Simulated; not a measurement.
# What other settings do to the phonons of LiMgF3 (model cell, started as cubic perovskite with Mg in the octahedra)

Which inputs matter for the phonons of LiMgF3 (model cell, started as cubic perovskite with Mg in the octahedra), and which break the run?

Program: an electronic-structure code. Level of theory: DFT PBEsol, scalar-relativistic, plane waves, PAW; PAW set soft_1. Results are calculated unless marked as measured.

This is a report of a sequence of runs, with most program output left out.

The structure was built from a prototype and need not be the compound's stable phase.

### 1. The structure

Symmetry: Pm-3m, No. 221, cubic system. The conventional cell has a = 3.873 Å, b = 3.873 Å, c = 3.873 Å, α = 90.00°, β = 90.00°, γ = 90.00°. Nearest to Li lie 12 F at 2.74 Å. Nearest to Mg lie 6 F at 1.94 Å. Nearest to F lie 2 Mg at 1.94 Å. Farther neighbours and most contacts between anions are not listed.

### 2. Linear response at the zone centre

The cell comes from relaxations at this level that are not shown. The zone centre comes first: it holds the modes that light can see, as far as symmetry allows. The response to a homogeneous field gives the Born charges and the dielectric tensor.

Input file input.yaml:

```yaml
crystal:
  lattice:
    - [3.8727366541, 0.0, 0.0]
    - [0.0, 3.8727366541, 0.0]
    - [0.0, 0.0, 3.8727366541]
  atoms:
    - { symbol: Li, position: [0.0, 0.0, 0.0] }
    - { symbol: Mg, position: [0.5, 0.5, 0.5] }
    - { symbol: F, position: [0.5, 0.5, 0.0] }
    - { symbol: F, position: [0.5, 0.0, 0.5] }
    - { symbol: F, position: [0.0, 0.5, 0.5] }
kpoints:
  mp_grid: { grid: [8, 8, 8] }
hamiltonian:
  xc: pbesol
  pseudopotentials: { kind: paw, paw: { folder: soft_1 }, xc_functional: pbe }
scf:
  occupations: { method: fixed }
output:
  eigenvalues: true
phonons:
  method: dfpt
  dielectric: true
  rigid_motions: translations
```

Command:

```bash
dft run input.yaml --threads 8 --pin off --max-ram 16384MiB --backend cpu --events-out ev --progress --plain --runs-dir out
```

Elapsed: 11 s, on 8 threads of INTEL XEON PLATINUM 8581C at 2.30GHz (Emerald Rapids), shared host; peak memory 1 GiB; 71 s of CPU time.

This step gave:

- gap on the k-mesh: 5.882 eV
- volume per atom: 11.62 Å³
- sum-rule residual before enforcement: 0.001244 eV/Å²
- miss of the charge sum rule: 4.70e-5 e
- point group: m-3m
- highest optical mode at the zone centre (no LO-TO term): 572.2 cm⁻¹
- lowest optical zone-centre mode: -228.2 cm⁻¹
- mean high-frequency dielectric constant: 1.989
- largest Born charge (third of the trace): 1.886 e
- top of the zone-centre spectrum with the field: 662.6 cm⁻¹

Without the LO-TO term. Patterns of degenerate modes are one choice out of their space. The modes at Γ (shares of kinetic energy by element, %) (negative means imaginary):

| mode | frequency (cm⁻¹) | symmetry | Li % | Mg % | F % |
| --- | --- | --- | --- | --- | --- |
| 1 | -228.2 | T1u | 82 | 0 | 17 |
| 2 | -228.2 | T1u | 82 | 0 | 17 |
| 3 | -228.2 | T1u | 82 | 0 | 17 |
| 4 | 0.0 | acoustic | 8 | 28 | 65 |
| 5 | 0.0 | acoustic | 8 | 28 | 65 |
| 6 | 0.0 | acoustic | 8 | 28 | 65 |
| 7 | 89.7 | T2u | 0 | 0 | 100 |
| 8 | 89.7 | T2u | 0 | 0 | 100 |
| 9 | 89.7 | T2u | 0 | 0 | 100 |
| 10 | 293.9 | T1u | 10 | 40 | 51 |
| 11 | 293.9 | T1u | 10 | 40 | 51 |
| 12 | 293.9 | T1u | 10 | 40 | 51 |
| 13 | 572.2 | T1u | 0 | 33 | 67 |
| 14 | 572.2 | T1u | 0 | 33 | 67 |
| 15 | 572.2 | T1u | 0 | 33 | 67 |

Displacements in mode 2 (-228.2 cm⁻¹), the largest set to 1:
```
Li1  1.00  0.00  0.00
Mg2  0.03  0.00  0.00
F3  -0.20  0.00  0.00
F4  -0.20  0.00  0.00
F5  -0.01  0.00  0.00
```

Displacements in mode 15 (572.2 cm⁻¹), the largest set to 1:
```
Li1 -0.01  0.00  0.00
Mg2 -0.62  0.00  0.00
F3  -0.10  0.00  0.00
F4  -0.10  0.00  0.00
F5   1.00  0.00  0.00
```

Before it was imposed, the acoustic sum rule was missed by 0.0012 eV/Å² and the charge sum rule by 4.7e-5 e. Small misses are needed for a sound result but don't prove that mesh and cutoff are converged. The lowest optical mode is imaginary, 228.2i cm⁻¹, so the energy falls along it.

### 3. Response at finite wavevector

Stability and thermal properties need the whole zone. Linear response on a 4×4×4 q mesh gives force constants as far as a supercell of that size would, and the tensors from the zone-centre run are typed in so that the long-range dipole term is interpolated apart.

input.yaml, the sections that differ from step 2:

```yaml
phonons:
  method: dfpt
  qmesh: [4, 4, 4]
  temperatures: { t_max: 1000, t_step: 50 }
  qpath:
    path:
      - [[0.0, 0.0, 0.0], [0.0, 0.5, 0.0], [0.5, 0.5, 0.0], [0.0, 0.0, 0.0], [0.5, 0.5, 0.5], [0.0, 0.5, 0.0]]
      - [[0.5, 0.5, 0.5], [0.5, 0.5, 0.0]]
    npoints: 10
  non_analytic_term:
    high_frequency_dielectric_tensor: [[1.9891, 0.0, 0.0], [0.0, 1.9891, 0.0], [0.0, 0.0, 1.9891]]
    born_effective_charges:
      - { species: Li, tensor: [[1.2038, 0.0, 0.0], [0.0, 1.2038, 0.0], [0.0, 0.0, 1.2038]] }
      - { species: Mg, tensor: [[1.886, 0.0, 0.0], [0.0, 1.886, 0.0], [0.0, 0.0, 1.886]] }
      - { species: F, tensor: [[-0.9062, 0.0, 0.0], [0.0, -0.9062, 0.0], [0.0, 0.0, -1.2774]] }
      - { species: F, tensor: [[-0.9062, 0.0, 0.0], [0.0, -1.2774, 0.0], [0.0, 0.0, -0.9062]] }
      - { species: F, tensor: [[-1.2774, 0.0, 0.0], [0.0, -0.9062, 0.0], [0.0, 0.0, -0.9062]] }
    source: "zone-centre run at this cell"
# crystal, kpoints, hamiltonian, scf, output: as in step 2
```

Run time: 2.1 min. Hardware: 8 threads; peak memory 1.7 GiB; 15 min of CPU time.

This step gave:

| Property | Result |
| --- | --- |
| sum-rule residual before enforcement | 0.001278 eV/Å² |
| lowest frequency on the path | -228.2 cm⁻¹ |
| highest frequency on the path or at a solved wavevector | 662.6 cm⁻¹ |
| lowest mode on the q mesh (acoustic modes at Γ apart) | -228.2 cm⁻¹ |

Frequencies (cm⁻¹) solved at each irreducible wavevector; negative means imaginary. Frequencies by wavevector, by row:

| q in reciprocal lattice units | star | mode 1 | mode 2 | mode 3 | mode 4 | mode 13 | mode 14 | mode 15 |
| --- | --- | --- | --- | --- | --- | --- | --- | --- |
| 0 0 0 | 1 | -228.2 | -228.2 | -228.2 | 0 | 572.2 | 572.2 | 572.2 |
| 0 0 0.25 | 6 | -220.2 | -220.2 | 38.3 | 38.3 | 571.3 | 571.3 | 622.9 |
| 0 0 -0.5 | 3 | -211.6 | -211.6 | -4.8 | -4.8 | 534.4 | 570.5 | 570.5 |
| 0 0.25 0.25 | 12 | -216.9 | -210.5 | -77.3 | -71.6 | 528.3 | 570.5 | 625.5 |
| 0 0.25 -0.5 | 12 | -209.1 | -199 | -135.8 | -104.2 | 480.6 | 569.6 | 585.6 |
| 0 -0.5 -0.5 | 3 | -203.1 | -203.1 | -182.8 | -161.7 | 479 | 546.1 | 568.8 |
| 0.25 0.25 0.25 | 8 | -215.1 | -215.1 | -93.1 | -85.2 | 527.4 | 527.4 | 627.5 |
| 0.25 0.25 -0.5 | 12 | -213.1 | -196.6 | -170.4 | -122.5 | 469.6 | 526.4 | 601.1 |
| 0.25 -0.5 -0.5 | 6 | -206.6 | -206.6 | -200 | -162 | 458.8 | 497.5 | 583.3 |
| -0.5 -0.5 -0.5 | 1 | -214 | -214 | -214 | -162.4 | 436.8 | 436.8 | 569.8 |

Symmetry leaves 10 wavevectors to solve. The lowest mode among them, the acoustic zeros apart, lies at Γ and is imaginary, 228.2i cm⁻¹, so the energy falls along it.

### 4. Test: Anderson mixing at beta 1.5

The change under test: Anderson mixing at beta 1.5. Strong mixing can keep the SCF from settling. Against the base run the input also has no typed dielectric and Born tensors, no q mesh and a cap on SCF iterations.

This step: DFT PBEsol, scalar-relativistic, plane waves, PAW.

input.yaml, the sections that differ from step 3:

```yaml
scf:
  occupations: { method: fixed }
  max_iter: 50
  mixing: { algorithm: anderson, beta: 1.5, ndim: 1, preconditioner: none }
phonons:
  method: dfpt
# crystal, kpoints, hamiltonian, output: as in step 3
```

Elapsed: 0.02 s, on 8 threads; peak memory 0.04 GiB.

The program refused the input before any cycle.

The program's message: “Error: invalid value for `scf.mixing.beta`: must be finite and in (0, 1]; got 1.5”

The fault put into the input: mixing far too strong.

### 5. Test: a typed displacement of 0.01 Å

The change under test: a typed displacement of 0.01 Å. A short step drowns in force noise and a long one picks up anharmonic terms. Against the base run the input also has finite displacements, to which this key belongs, in place of linear response, in the unit cell and no typed dielectric and Born tensors.

This step: DFT PBEsol, scalar-relativistic, plane waves, PAW; PAW set soft_1.

input.yaml: that of step 4 with these lines changed.

```diff
@@ -18,4 +18,2 @@
   occupations: { method: fixed }
-  max_iter: 50
-  mixing: { algorithm: anderson, beta: 1.5, ndim: 1, preconditioner: none }
 output:
@@ -23,2 +21,4 @@
 phonons:
-  method: dfpt
+  method: fd
+  supercell: [1, 1, 1]
+  amplitude: 0.01
```

Elapsed: 2.7 s, on 8 threads; peak memory 0.59 GiB; 17 s of CPU time.

This step gave:

| Item | Value |
| --- | --- |
| sum-rule residual before enforcement | 0.001788 eV/Å² |

Without the LO-TO term. Patterns of degenerate modes are one choice out of their space. Modes at Γ, with each element's share of the kinetic energy (negative means imaginary):

| mode | frequency (cm⁻¹) | symmetry | Li % | Mg % | F % |
| --- | --- | --- | --- | --- | --- |
| 1 | -228.2 | T1u | 82 | 0 | 17 |
| 2 | -228.2 | T1u | 82 | 0 | 17 |
| 3 | -228.2 | T1u | 82 | 0 | 17 |
| 4 | 0.0 | acoustic | 8 | 28 | 65 |
| 5 | 0.0 | acoustic | 8 | 28 | 65 |
| 6 | 0.0 | acoustic | 8 | 28 | 65 |
| 7 | 89.7 | T2u | 0 | 0 | 100 |
| 8 | 89.7 | T2u | 0 | 0 | 100 |
| 9 | 89.7 | T2u | 0 | 0 | 100 |
| 10 | 293.8 | T1u | 10 | 40 | 51 |
| 11 | 293.8 | T1u | 10 | 40 | 51 |
| 12 | 293.8 | T1u | 10 | 40 | 51 |
| 13 | 572.2 | T1u | 0 | 33 | 67 |
| 14 | 572.2 | T1u | 0 | 33 | 67 |
| 15 | 572.2 | T1u | 0 | 33 | 67 |

With finite displacements and a typed displacement of 0.01 Å in place of linear response, the modes at Γ move by less than 0.1 cm⁻¹.

### 6. Outcome

```json
{"highest optical mode at the zone centre (no LO-TO term), base": "572 cm⁻¹", "lowest optical zone-centre mode, base": "-228 cm⁻¹", "highest optical mode at the zone centre (no LO-TO term), a typed displacement of 0.01 Å": "572 cm⁻¹", "lowest optical zone-centre mode, a typed displacement of 0.01 Å": "-228 cm⁻¹"}
```

**Reading.** With Anderson mixing at beta 1.5 the run was refused at the start: mixing far too strong. With finite displacements and a typed displacement of 0.01 Å in place of linear response, the modes at Γ move by less than 0.1 cm⁻¹. The base run itself has imaginary modes: it ran to its end, but the structure is not a minimum. The PAW files were made for PBE and serve the other functionals too. The starting cell was built on a prototype and not taken from a measurement, so the phase need not exist. These are harmonic frequencies at zero temperature: anharmonic shifts, linewidths and thermal expansion are left out.

[Logs are printed without paths, hosts, clocks, repeated set-up lines and the standing remarks that a program may print on its own settings, such as how far it seeks lower states.]

[Hosts, paths, dates, database ids (printed as entryN), source tags and the programs' standing remarks are cut or masked in the printed files.]
